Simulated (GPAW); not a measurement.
**Fe2 V5 Fe2 001: which magnetic order is lowest**

Does Fe2 V5 Fe2 001 prefer parallel or opposed moments, or none?

Main program and level: GPAW 26.7.0; PBE; plane waves with GPAW's PAW setups, scalar-relativistic.

### 1. Set-up

The cell holds 9 atoms: 4 Fe and 5 V. Its edges and angles: a = 3.024 Å, b = 3.024 Å, c = 23.433 Å, α = 90.0°, β = 90.0°, γ = 90.0°. ideal sites on the substrate's mesh, layer spacings from atomic volumes, unrelaxed, 12 A of vacuum. Vacuum lies along c.

### 2. Order 1, typed as ferro ++++

Parallel moments need no larger cell; this start tests for a ferromagnetic state only.

Input file order1.py:

```python
import json
import numpy as np
from ase import Atoms
from ase.parallel import paropen, parprint
from gpaw import GPAW

atoms = Atoms(['Fe', 'Fe', 'V', 'V', 'V', 'V', 'V', 'Fe', 'Fe'],
    cell=[[3.024, 0.0, 0.0],
         [0.0, 3.024, 0.0],
         [0.0, 0.0, 23.433]],
    scaled_positions=[[0.0, 0.0, 0.256049],
         [0.5, 0.5, 0.311116],
         [0.0, 0.0, 0.37092],
         [0.5, 0.5, 0.43546],
         [0.0, 0.0, 0.5],
         [0.5, 0.5, 0.56454],
         [0.0, 0.0, 0.62908],
         [0.5, 0.5, 0.688884],
         [0.0, 0.0, 0.743951]],
    pbc=True,
    magmoms=[2.6, 2.6, 0.0, 0.0, 0.0, 0.0, 0.0, 2.6, 2.6])
atoms.calc = GPAW(mode={'name': 'pw', 'ecut': 450},
    xc='PBE',
    kpts={'size': (20, 20, 1), 'gamma': True},
    occupations={'name': 'fermi-dirac', 'width': 0.05},
    convergence={'density': 1e-05, 'energy': 1e-05},
    maxiter=250,
    mixer={'name': 'pulay', 'beta': 0.03, 'nmaxold': 8, 'weight': 100},
    symmetry={'tolerance': 1e-4},
    txt='order1.txt')
e = atoms.get_potential_energy(force_consistent=True)
res = {'free_energy': e, 'energy_sigma0': atoms.get_potential_energy(), 'fermi_energy': atoms.calc.get_fermi_level()}
res['moments'] = atoms.get_magnetic_moments().tolist()
res['total'] = atoms.get_magnetic_moment()
parprint('site moments (muB):', np.round(res['moments'], 3))
parprint(f"total moment: {res['total']:.3f} muB")
parprint(f'free energy: {e:.6f} eV')
atoms.calc.write('order1.gpw')
with paropen('results.json', 'w') as f:
    json.dump(res, f)
```

Launch:

```bash
OMP_NUM_THREADS=1 mpirun -n 4 gpaw python order1.py > order1.log
```

Numbers of over 12 decimals in the logs are rounded to 6 here.

What it wrote:

```text
site moments (muB): [ 2.945e+00  1.969e+00 -4.560e-01 -3.700e-02 -2.000e-03 -3.700e-02
 -4.560e-01  1.969e+00  2.945e+00]
total moment: 8.886 muB
free energy: -76.097910 eV

--- order1.txt ---
Input parameters:
  mode=PW(ecut=450),
  convergence={'density': 1e-05, 'energy': 1e-05},
  kpts=MonkhorstPack(size=(20, 20, 1), gamma=True),
  maxiter=250,
  mixer=Pulay(name='pulay', nmaxold=8, beta=0.03, weight=100, sigma=0.015, g_ss=None),
  occupations=Occupations(name='fermi-dirac', width=0.05),
  symmetry=Symmetry(tolerance=0.0001),
  xc=XC(name='PBE')

Diagonalizing LCAO Hamiltonian
Converting LCAO to pw mode
   .------.
  /|      |
 * |      |
 | |      |
 | |      |
 | |      |
 | |      |
 | |      |
 | |      |
 Fe|      |
 | | Fe   |
 | |      |
 | |      |
 V |      |
 | | V    |
 | |      |
 | |      |
 V | V    |
 | |      |
 | |      |
 V |      |
 | | Fe   |
 | |      |
 | |      |
 Fe|      |
 | |      |
 | |      |
 | |      |
 | |      |
 | .------.
 |/      /
 *------*

Atoms  # Å, Bohr magnetons
|   | symbol |        x |        y |         z |    initial magnetic moments |
|---|--------|----------|----------|-----------|-----------------------------|
| 0 |     Fe | 0.000000 | 0.000000 |  5.999996 | ( 0.0000,  0.0000,  2.6000) |
| 1 |     Fe | 1.512000 | 1.512000 |  7.290381 | ( 0.0000,  0.0000,  2.6000) |
| 2 |      V | 0.000000 | 0.000000 |  8.691768 | ( 0.0000,  0.0000,  0.0000) |
| 3 |      V | 1.512000 | 1.512000 | 10.204134 | ( 0.0000,  0.0000,  0.0000) |
| 4 |      V | 0.000000 | 0.000000 | 11.716500 | ( 0.0000,  0.0000,  0.0000) |
| 5 |      V | 1.512000 | 1.512000 | 13.228866 | ( 0.0000,  0.0000,  0.0000) |
| 6 |      V | 0.000000 | 0.000000 | 14.741232 | ( 0.0000,  0.0000,  0.0000) |
| 7 |     Fe | 1.512000 | 1.512000 | 16.142619 | ( 0.0000,  0.0000,  2.6000) |
| 8 |     Fe | 0.000000 | 0.000000 | 17.433004 | ( 0.0000,  0.0000,  2.6000) |

Unit cell  # Å
| periodic |        x |        y |         z |   lengths |    angles |
|----------|----------|----------|-----------|-----------|-----------|
|      yes | 3.024000 | 0.000000 |  0.000000 |  3.024000 | 90.000000 |
|      yes | 0.000000 | 3.024000 |  0.000000 |  3.024000 | 90.000000 |
|      yes | 0.000000 | 0.000000 | 23.433000 | 23.433000 | 90.000000 |

Number of symmetries: 16

BZ-sampling:
  Number of BZ points: 400
  Number of IBZ points: 66

  Monkhorst-Pack size: [20, 20, 1]
  Monkhorst-Pack shift: [0.025, 0.025, 0.0]

K-points  # in reciprocal-cell coordinates
|     |                                coordinates |     weight |
|-----|--------------------------------------------|------------|
|   0 | ( -0.00000000,  -0.00000000,   0.00000000) | 0.00250000 |
|   1 | (  0.05000000,  -0.00000000,   0.00000000) | 0.01000000 |
|   2 | (  0.05000000,   0.05000000,   0.00000000) | 0.01000000 |
|   3 | (  0.10000000,  -0.00000000,   0.00000000) | 0.01000000 |
|   4 | (  0.10000000,   0.05000000,   0.00000000) | 0.02000000 |
|   5 | (  0.10000000,   0.10000000,   0.00000000) | 0.01000000 |
|   6 | (  0.15000000,  -0.00000000,   0.00000000) | 0.01000000 |
|   7 | (  0.15000000,   0.05000000,   0.00000000) | 0.02000000 |
|   8 | (  0.15000000,   0.10000000,   0.00000000) | 0.02000000 |
|   9 | (  0.15000000,   0.15000000,   0.00000000) | 0.01000000 |
| ... |                                            |            |
|  65 | (  0.50000000,   0.50000000,   0.00000000) | 0.00250000 |

Plane wave coefficients: 4704
Cutoff: 450.000000 eV

Spin-components: 2 (collinear spins)
Bands:           69
Projectors:      54
Spin-degeneracy: 1
Datatype:        complex128

Parallelization:
  kpt:    4
  domain: 1
  band:   1

Density:
  Valence electrons: 97.0
  Components: 2
  Grid points: [ 15  15 120]
  Charge: 0.0  # |e|

Potential:
  Grid points: [ 15  15 120]

species:
  Fe:
    name:    Iron
    Z:       26.0
    valence: 8
    core:    18
    charge:  0.0  # [|e|]
    compensation charges:
      type: gauss
      rc: 0.33  # [Å]
      lmax: 2
    cutoffs:
      filter: 2.06  # [Å]
      core: 2.67  # [Å]
    projectors
    | kind |    occ | energy [eV] | rcut [Å] |
    |------|--------|-------------|----------|
    |   4s |  2.000 |      -5.291 |    1.164 |
    |   4p |  0.000 |      -1.326 |    1.058 |
    |   3d |  6.000 |      -7.505 |    1.058 |
    |    s |        |      21.920 |    1.164 |
    |    p |        |      25.885 |    1.058 |
    |    d |        |      19.706 |    1.058 |

    Using partial waves for Fe as LCAO basis

  V:
    name:    Vanadium
    Z:       23.0
    valence: 13
    core:    10
    charge:  0.0  # [|e|]
    compensation charges:
      type: gauss
      rc: 0.37  # [Å]
      lmax: 2
    cutoffs:
      filter: 2.14  # [Å]
      core: 0.96  # [Å]
    projectors
    | kind |    occ | energy [eV] | rcut [Å] |
    |------|--------|-------------|----------|
    |   3s |  2.000 |     -70.222 |    1.254 |
    |   4s |  2.000 |      -4.702 |    1.254 |
    |   3p |  6.000 |     -44.043 |    1.281 |
    |   4p |  0.000 |      -1.444 |    1.281 |
    |   3d |  3.000 |      -5.164 |    1.169 |
    |    d |        |      22.047 |    1.169 |

    Using partial waves for V as LCAO basis

Reference energy: -267580.296210  # eV

eigensolver:
  PPCG
  Converge bands: occupied
  niter=2

density mixing:
  Pulay-Mixer
  Linear mixing parameters: 0.03
  Old densities: 8
  Fourier metric: weight=100, sigma=0.015

occupation numbers:
  Fermi-Dirac:
    width: 0.0500  # eV

poisson solver:
  ecut: 3600.000000  # eV

xc functional:
  name: PBE with 2 nearest neighbor stencil

convergence criteria:
- Maximum integral of absolute [dens]ity change: 1e-05 electrons / valence electron
- Maximum [total energy] change in last 3 cyles: 1e-05 eV / valence electron
- Maximum integral of absolute [eigenst]ate change: 4e-08 eV^2 / valence electron
maximum number of iterations: 250

SCF iterations
|iter     |      energy | eigst |  dens |  magmom |
|---------|-------------|-------|-------|---------|
|iter:   1|       0s |  -83.909832 | +0.67 |       | +10.4261|
|iter:   2|      18s |  -84.157003 | -0.20 | -0.86 | +10.4316|
|iter:   3|      37s |  -78.531298 | -1.04 | -0.69 | +10.3665|
|iter:   4|      55s |  -77.708867 | -1.56 | -1.04 | +10.3300|
|iter:   5|      73s |  -77.934742 | -1.38 | -1.06 | +10.2297|
|iter:   6|      91s |  -75.781877 | -0.88 | -1.04 | +10.0620|
|iter:   7|     109s |  -75.858984 | -1.80 | -1.24 | +10.0670|
|iter:   8|     127s |  -75.707818 | -1.39 | -1.29 |  +9.9400|
|iter:   9|     145s |  -75.784839 | -2.18 | -1.35 |  +9.8732|
|iter:  10|     163s |  -75.729384 | -2.81 | -1.34 |  +9.8672|
[... 44 iterations left out ...]
|iter:  55|     901s |  -76.052218c| -7.63c| -4.55 |  +8.8858|
|iter:  56|     912s |  -76.052218c| -7.61c| -4.65 |  +8.8860|
|iter:  57|     921s |  -76.052218c| -8.10c| -4.68 |  +8.8861|
|iter:  58|     929s |  -76.052218c| -8.24c| -4.69 |  +8.8861|
|iter:  59|     937s |  -76.052218c| -7.66c| -4.72 |  +8.8859|
|iter:  60|     945s |  -76.052218c| -7.85c| -4.86 |  +8.8859|
|iter:  61|     953s |  -76.052218c| -7.77c| -4.90 |  +8.8859|
|iter:  62|     962s |  -76.052218c| -8.34c| -4.90 |  +8.8859|
|iter:  63|     970s |  -76.052218c| -7.63c| -4.90 |  +8.8863|
|iter:  64|     979s |  -76.052218c| -7.74c| -5.02c|  +8.8864|

Converged in 64 steps
Energy contributions relative to reference atoms: (reference = -267580.296210)

Energy contributions:
  Kinetic:           6.513515
  Coulomb:          -9.203820
  Zero:              1.234893
  External:          0.000000
  Xc:              -74.551114
  Entropy:          -0.091384
  Spinorbit:         0.000000
  ----------------------------
  Free energy:     -76.097910
  Extrapolated:    -76.052218

dipole moment: (-36.690758, -36.690758, -0.000461)  # |e|*Ang

Total magnetic moment: (0.000000, 0.000000, 8.886422)

Local magnetic moments
|        x |        y |         z |
|----------|----------|-----------|
| 0.000000 | 0.000000 |  2.944815 |  # Fe   0
| 0.000000 | 0.000000 |  1.969314 |  # Fe   1
| 0.000000 | 0.000000 | -0.455727 |  # V    2
| 0.000000 | 0.000000 | -0.037419 |  # V    3
| 0.000000 | 0.000000 | -0.001909 |  # V    4
| 0.000000 | 0.000000 | -0.037419 |  # V    5
| 0.000000 | 0.000000 | -0.455727 |  # V    6
| 0.000000 | 0.000000 |  1.969314 |  # Fe   7
| 0.000000 | 0.000000 |  2.944815 |  # Fe   8

Fermi level: 3.565
Eigenvalues  # (at kpt = [-0.000, -0.000, 0.000])
| band index |      eig [eV] | occ [0-1] |      eig [eV] | occ [0-1] |
|------------|---------------|-----------|---------------|-----------|
|          0 |       -60.254 |     1.000 |       -60.650 |     1.000 |
|        ... |               |           |               |           |
|         37 |         1.156 |     1.000 |         3.302 |     0.995 |
|         38 |         1.157 |     1.000 |         3.307 |     0.994 |
|         39 |         1.485 |     1.000 |         3.307 |     0.994 |
|         40 |         1.627 |     1.000 |         3.595 |     0.356 |
|         41 |         1.632 |     1.000 |         3.595 |     0.356 |
|         42 |         2.115 |     1.000 |         3.631 |     0.209 |
|         43 |         2.115 |     1.000 |         3.631 |     0.209 |
|         44 |         2.117 |     1.000 |         3.777 |     0.014 |
|         45 |         2.117 |     1.000 |         3.778 |     0.014 |
|         46 |         2.259 |     1.000 |         3.820 |     0.006 |
|         47 |         2.642 |     1.000 |         4.019 |     0.000 |
|         48 |         2.643 |     1.000 |         4.019 |     0.000 |
|         49 |         3.407 |     0.959 |         4.092 |     0.000 |
|         50 |         3.948 |     0.000 |         4.334 |     0.000 |
|         51 |         3.948 |     0.000 |         4.334 |     0.000 |
|         52 |         4.054 |     0.000 |         4.371 |     0.000 |
|        ... |               |           |               |           |
|         68 |         6.557 |     0.000 |         6.533 |     0.000 |

No gap
No difference between direct/indirect transitions
```

The job ended after 17 min (4 MPI ranks of Arm Neoverse V1, shared host; peak memory 1.6 GiB).

Spin moment in the augmentation sphere by atom:

| atom | spin moment in the augmentation sphere (μB) |
| --- | --- |
| Fe1 | 2.94 |
| Fe2 | 1.97 |
| V3 | -0.46 |
| V4 | -0.04 |
| V5 | 0.00 |
| V6 | -0.04 |
| V7 | -0.46 |
| Fe8 | 1.97 |
| Fe9 | 2.94 |

This step gave:

```
magnetization : 8.886 μB
final state   : ferrimagnetic
```

After 64 cycles the largest moment stands at 2.94 μB.

[end of part 1 of 2]

[Logs and program files are shortened in this print: banners, set-up blocks, solver, clock and traceback lines can be left out without a mark of their own.]

[Logs are printed without paths, hosts, clocks, repeated set-up lines and the standing remarks that a program may print on its own settings, such as how far it seeks lower states.]

[Hosts, paths, dates, database ids (printed as entryN), source tags and the programs' standing remarks are cut or masked in the printed files.]

[Where a cell is said to come from a database of computed structures, the database is the Materials Project.]
